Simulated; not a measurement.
# AlPt3N (built on the sites of a database entry of InNi3N): a soft mode frozen in

Which phase does AlPt3N (built on the sites of a database entry of InNi3N) fall into along its unstable mode, and how much energy does it gain?

Calculated with an electronic-structure code; DFT RPBE, scalar-relativistic, plane waves, PAW.

Report form: the programs' logs are mostly left out.

The structure was built from a prototype and need not be the compound's stable phase.

**1. The starting structure**

Symmetry: Pm-3m, No. 221, cubic system. Conventional cell: a = 4.209 Å, b = 4.209 Å, c = 4.209 Å, α = 90.00°, β = 90.00°, γ = 90.00°. Nearest to Al lie 12 Pt at 2.98 Å. Nearest to Pt lie 2 N at 2.10 Å. N has 6 Pt at 2.10 Å nearest. Farther neighbours and most contacts between anions are not listed.

**2. Response at finite wavevector**

The cell comes from relaxations at this level that are not shown. Stability and thermal properties need the whole zone. Linear response on a 4×4×4 q mesh gives force constants as far as a supercell of that size would.

input.yaml

```yaml
crystal:
  lattice:
    - [4.2086436197, 0.0, 0.0]
    - [0.0, 4.2086436197, 0.0]
    - [0.0, 0.0, 4.2086436197]
  atoms:
    - { symbol: Al, position: [0.0, 0.0, 0.0] }
    - { symbol: Pt, position: [0.5, 0.5, 0.0] }
    - { symbol: Pt, position: [0.5, 0.0, 0.5] }
    - { symbol: Pt, position: [0.0, 0.5, 0.5] }
    - { symbol: "N", position: [0.5, 0.5, 0.5] }
kpoints:
  mp_grid: { grid: [8, 8, 8] }
hamiltonian:
  xc: rpbe
scf:
  occupations: { method: methfessel_paxton, width: 0.2 }
output:
  eigenvalues: true
phonons:
  method: dfpt
  qmesh: [4, 4, 4]
  temperatures: { t_max: 1000, t_step: 50 }
  qpath:
    path:
      - [[0.0, 0.0, 0.0], [0.0, 0.5, 0.0], [0.5, 0.5, 0.0], [0.0, 0.0, 0.0], [0.5, 0.5, 0.5], [0.0, 0.5, 0.0]]
      - [[0.5, 0.5, 0.5], [0.5, 0.5, 0.0]]
    npoints: 10
```

Command:

```sh
$ dft run input.yaml --threads 8 --pin off --max-ram 14336MiB --backend cpu --events-out ev --progress --plain --runs-dir out
```

Elapsed: 8.5 min, on 8 threads of Arm Neoverse V2, shared host; peak memory 3.2 GiB.

This step gave:

```
volume per atom                                         : 14.91 Å³
gap on the k-mesh                                       : 0 eV
sum-rule residual before enforcement                    : 5.60e-5 eV/Å²
lowest frequency on the path                            : -139.7 cm⁻¹
point group                                             : m-3m
highest frequency on the path or at a solved wavevector : 513.3 cm⁻¹
highest optical mode at the zone centre (no LO-TO term) : 271.2 cm⁻¹
lowest optical zone-centre mode                         : -139.7 cm⁻¹
lowest mode on the q mesh (acoustic modes at Γ apart)   : -139.7 cm⁻¹
```

Frequencies (cm⁻¹) solved at each irreducible wavevector; negative means imaginary. Frequencies by wavevector, by row:

```csv
q in reciprocal lattice units,star,mode 1,mode 2,mode 3,mode 4,mode 13,mode 14,mode 15
0 0 0,1,-139.7,-139.7,-139.7,-96.3,271.2,271.2,271.2
0 0 0.25,6,-126.5,-126.5,-86.1,-86.1,279.7,279.7,400.6
0 0 -0.5,3,-105.7,-105.7,-83.4,-69.5,290,290,513.3
0 0.25 0.25,12,-109.2,-88.9,-83.9,-69.7,288.6,394.8,395.5
0 0.25 -0.5,12,-93.8,-81.8,-67.8,-65.5,299.5,385.1,503.1
0 -0.5 -0.5,3,-73.5,-67.7,-67.7,-67.5,308,492,492
0.25 0.25 0.25,8,-93.1,-84.5,-84.5,-49.8,383.5,383.5,394.7
0.25 0.25 -0.5,12,-86.8,-82.3,-63.3,-25.8,372.7,384.4,497.7
0.25 -0.5 -0.5,6,-73,-73,-66.7,32.3,380.6,492.8,492.8
-0.5 -0.5 -0.5,1,-65.7,-65.7,-65.7,-27.9,489.4,489.4,489.4
```

Interpolated from a 4×4×4 q mesh. Phonon branches along the path, in cm⁻¹:

```csv
point,branch 1,branch 2,branch 3,branch 4,branch 12,branch 13,branch 14,branch 15
Γ,-140,-140,-140,-96,62,271,271,271
halfway,-126,-126,-86,-86,125,280,280,401
X,-106,-106,-83,-70,159,290,290,513
halfway,-94,-82,-68,-66,159,300,385,503
M,-74,-68,-68,-68,162,308,492,492
halfway,-109,-89,-84,-70,142,289,395,396
Γ,-140,-140,-140,-96,62,271,271,271
halfway,-93,-84,-84,-50,156,384,384,395
R,-66,-66,-66,-28,190,489,489,489
halfway,-87,-82,-63,-26,166,373,384,498
X,-106,-106,-83,-70,159,290,290,513
jump to R,-66,-66,-66,-28,190,489,489,489
halfway,-73,-73,-67,32,177,381,493,493
M,-74,-68,-68,-68,162,308,492,492
```

Symmetry leaves 10 wavevectors to solve. The lowest mode among them, the acoustic zeros apart, lies at Γ and is imaginary, 139.7i cm⁻¹, so the energy falls along it.

**3. The mode frozen in, largest atomic shift 0 Å**

The mode followed lies at q = (0, 0, -0.5) with frequency 105.7i cm⁻¹ and is 2-fold degenerate, one of the unstable modes though not the softest. At small amplitude the distorted cell has space group no. 51 by a symmetry search on the positions. The undistorted cell that holds it gives the zero of energy on the same k mesh.

System of this step: AlPt3N (built on the sites of a database entry of InNi3N). Symmetry: Pm-3m, No. 221, cubic system. The conventional cell has a = 4.209 Å, b = 4.209 Å, c = 4.209 Å, α = 90.00°, β = 90.00°, γ = 90.00°. Al has 12 Pt at 2.98 Å nearest. Pt has 2 N at 2.10 Å nearest. Nearest to N lie 6 Pt at 2.10 Å. Farther neighbours and most contacts between anions are not listed.

input.yaml

```yaml
crystal:
  lattice:
    - [4.2086436197, 0.0, 0.0]
    - [0.0, 4.2086436197, 0.0]
    - [0.0, 0.0, 8.4172872394]
  atoms:
    - { symbol: Al, position: [0.0, 0.0, 0.0] }
    - { symbol: Al, position: [0.0, 0.0, 0.5] }
    - { symbol: Pt, position: [0.5, 0.5, 0.5] }
    - { symbol: Pt, position: [0.5, 0.5, 0.0] }
    - { symbol: Pt, position: [0.5, 0.0, 0.25] }
    - { symbol: Pt, position: [0.5, 0.0, 0.75] }
    - { symbol: Pt, position: [0.0, 0.5, 0.25] }
    - { symbol: Pt, position: [0.0, 0.5, 0.75] }
    - { symbol: "N", position: [0.5, 0.5, 0.25] }
    - { symbol: "N", position: [0.5, 0.5, 0.75] }
kpoints:
  mp_grid: { grid: [8, 8, 4] }
hamiltonian:
  xc: rpbe
scf:
  occupations: { method: methfessel_paxton, width: 0.2 }
output:
  forces: true
  stress: true
  eigenvalues: true
```

Elapsed: 3.4 s, on 8 threads; peak memory 0.93 GiB.

Numbers from this step:

| Item | Value |
| --- | --- |
| pressure | -2.83e-4 GPa |
| energy from the undistorted cell | 0 meV/atom |

The run ends at a pressure of 0.00 GPa.

**4. The mode frozen in, largest atomic shift 0.08 Å**

The atoms are moved along the unstable eigenvector, the largest shift by 0.08 Å, with the cell fixed.

input.yaml, the sections that differ from step 3:

```yaml
crystal:
  lattice:
    - [4.2086436197, 0.0, 0.0]
    - [0.0, 4.2086436197, 0.0]
    - [0.0, 0.0, 8.4172872394]
  atoms:
    - { symbol: Al, position: [0.0, 0.0, 0.0] }
    - { symbol: Al, position: [0.0, 0.0, 0.5] }
    - { symbol: Pt, position: [0.5, 0.5, 0.5] }
    - { symbol: Pt, position: [0.5, 0.5, 0.0] }
    - { symbol: Pt, position: [0.5, -0.0041990537, 0.25] }
    - { symbol: Pt, position: [0.5, 0.0041990537, 0.75] }
    - { symbol: Pt, position: [0.0, 0.5109987067, 0.25] }
    - { symbol: Pt, position: [0.0, 0.4890012933, 0.75] }
    - { symbol: "N", position: [0.5, 0.4809915005, 0.25] }
    - { symbol: "N", position: [0.5, 0.5190084995, 0.75] }
# kpoints, hamiltonian, scf, output: as in step 3
```

Wall time 5.4 s (8 threads); peak memory 1.1 GiB; 40 s of CPU time.

This step gave:

* pressure: 0.09952 GPa
* energy from the undistorted cell: -1.606 meV/atom

The energy, extrapolated to zero smearing, is -1.61 meV/atom against the undistorted cell.

The run ends at a pressure of 0.10 GPa, with forces up to 0.28 eV/Å.

**5. Energy along the mode, all amplitudes (two of the runs are shown above)**

An imaginary frequency means negative curvature, so the energy should fall and then rise again as anharmonic terms take over.

Numbers from this step:

```yaml
depth_at_the_lowest_point_sampled: 1.606 meV/atom
largest_atomic_shift_at_that_point: 0.08 Å
```

Table of energy from the parent by largest atomic shift:

```csv
largest atomic shift (Å),energy from the parent (meV/atom)
0.0000,0
0.0400,-0.528
0.0800,-1.61
0.1400,-1.29
0.2200,9.52
```

Displacement at unit largest shift by atom:

```csv
atom,x (Å),y (Å),z (Å),size
Al1,0.00,0.00,0.00,0.00
Al2,0.00,0.00,0.00,0.00
Pt3,0.00,0.00,0.00,0.00
Pt4,0.00,0.00,0.00,0.00
Pt5,0.00,-0.22,0.00,0.22
Pt6,0.00,0.22,0.00,0.22
Pt7,0.00,0.58,0.00,0.58
Pt8,0.00,-0.58,0.00,0.58
N9,0.00,-1.00,0.00,1.00
N10,0.00,1.00,0.00,1.00
```

The lowest of the steps tried is at 0.08 Å, 1.61 meV/atom below the parent; the bottom of the well need not coincide with a step.

**6. Relaxation from the frozen mode**

Starting from the lowest point found, all atoms and the cell are let go, so that strain and other modes of the same symmetry can join in.

Changes to input.yaml since step 4:

```diff
@@ -26 +26,6 @@
   eigenvalues: true
+relax:
+  adjacent_minimum: "off"
+  f_tol: 0.002
+  max_steps: 120
+  cell: { stress_tol: 0.03 }
```

Wall time 4.1 min (8 threads); peak memory 1.2 GiB; 32 min of CPU time.

Step by step (22 of 39):

```csv
step,energy less that of the first step (eV),largest force component (eV/Å),pressure (GPa),volume (Å³)
1,0.0000,0.2780,0.10,149.09
3,-0.1612,0.5024,0.05,149.31
5,-0.6079,0.5229,1.82,150.18
6,-0.7025,0.7499,1.43,152.80
8,-1.1802,0.6980,1.81,154.18
10,-1.9588,0.9219,-1.66,153.32
12,-2.0755,0.2935,0.40,149.63
14,-2.1081,0.4444,0.80,147.77
15,-2.1241,0.1152,-0.46,147.89
17,-2.1262,0.0010,-0.02,147.85
19,-3.1486,0.5364,2.50,148.40
21,-3.5100,0.2602,0.52,147.93
23,-3.5390,0.0599,0.49,149.04
25,-3.5402,0.0026,0.01,149.36
26,-3.5402,0.0001,0.00,149.37
28,-3.5841,0.0140,0.04,150.07
30,-3.5877,0.0053,0.02,150.90
32,-3.5875,0.0080,-0.07,151.29
34*,-3.5906,0.0007,0.00,151.22
35,-3.5907,0.0016,0.01,151.40
37,-3.5905,0.0236,-0.05,151.60
39*,-3.5909,0.0001,0.00,151.53
```

Relaxation steps marked * repeat the geometry before them on a plane-wave basis chosen anew for their cell, so energy and pressure can jump there. Other such steps can lie between the rows shown. Relaxation steps 11, 32, 37 were tried and not accepted.

The run keeps the 8 symmetry operations that it works with, so distortions that break them were not tested.

```csv
cell as run,before,after,change
a (Å),4.209,3.017,-28.3 %
b (Å),4.209,6.326,+50.3 %
c (Å),8.417,7.939,-5.7 %
volume (Å³/atom),14.91,15.15,+1.6 %
```

The atoms that moved most (Å, as changes of fractional coordinates times the final cell):

```csv
atom,dx,dy,dz,length
Pt8,0.000,-1.624,0.000,1.624
Pt7,0.000,1.624,0.000,1.624
Pt5,0.000,0.988,0.000,0.988
Pt6,0.000,-0.988,0.000,0.988
N9,0.000,0.435,0.000,0.435
N10,0.000,-0.435,0.000,0.435
```

The relaxed structure:

```xyz
10
Lattice="3.0174 0.0000 0.0000 0.0000 6.3258 0.0000 0.0000 0.0000 7.9389" Properties=species:S:1:pos:R:3 pbc="T T T"
Al    0.0000    0.0000    0.0000
Al    0.0000    0.0000    3.9695
Pt    1.5087    3.1629    3.9695
Pt    1.5087    3.1629    0.0000
Pt    1.5087    0.9618    1.9847
Pt    1.5087   -0.9618    5.9542
Pt    0.0000    4.8564    1.9847
Pt    0.0000    1.4694    5.9542
N     1.5087    3.4779    1.9847
N     1.5087    2.8479    5.9542
```

Numbers from this step:

```
pressure        : -8.32e-4 GPa
volume per atom : 15.15 Å³
```

The distorted start has space group Pmma; the relaxation ends in Pmma.

**7. What came out**

| Item | Value |
| --- | --- |
| unstable mode of the parent | q = (0, 0, -0.5), 106i cm⁻¹ |
| depth at the lowest point sampled | 1.61 meV/atom |
| largest atomic shift at that point | 0.08 Å |
| space group reached (within 0.01 Å) | Pmma |
| energy gained over the parent (first relaxation, on the mesh of the frozen mode) | 360 meV/atom |
| volume per atom, phase reached | 15.2 Å³ |

What this shows: From this start the structure relaxes into Pmma, 360 meV/atom below the parent. At the parent's cell the well is 1.606 meV/atom deep on the steps tried, with its lowest point at a shift of 0.08 Å. Relaxing atoms and cell changes the gain by +358.78 meV/atom against the lowest step (energies at zero smearing). Most of the total comes from this relaxation. The frozen pattern makes up only 4 % of the final shifts of the atoms, so other modes or strain give most of the change. The modes of the phase reached were not computed on this path. Of the 6 patterns followed to their end from this parent, this one reaches the lowest energy. Each path keeps the symmetry of its pattern, so a lower phase may lie along a pattern not tried. With no gap, or one that is small against the smearing, the frequencies hang on the k mesh and the smearing, most of all near Kohn anomalies. Spin-orbit coupling is left out, which can matter for the heavy elements here. The starting cell was built on a prototype and not taken from a measurement, so the phase need not exist.

[Logs are printed without paths, hosts, clocks, repeated set-up lines and the standing remarks that a program may print on its own settings, such as how far it seeks lower states.]

[Hosts, paths, dates, database ids (printed as entryN), source tags and the programs' standing remarks are cut or masked in the printed files.]
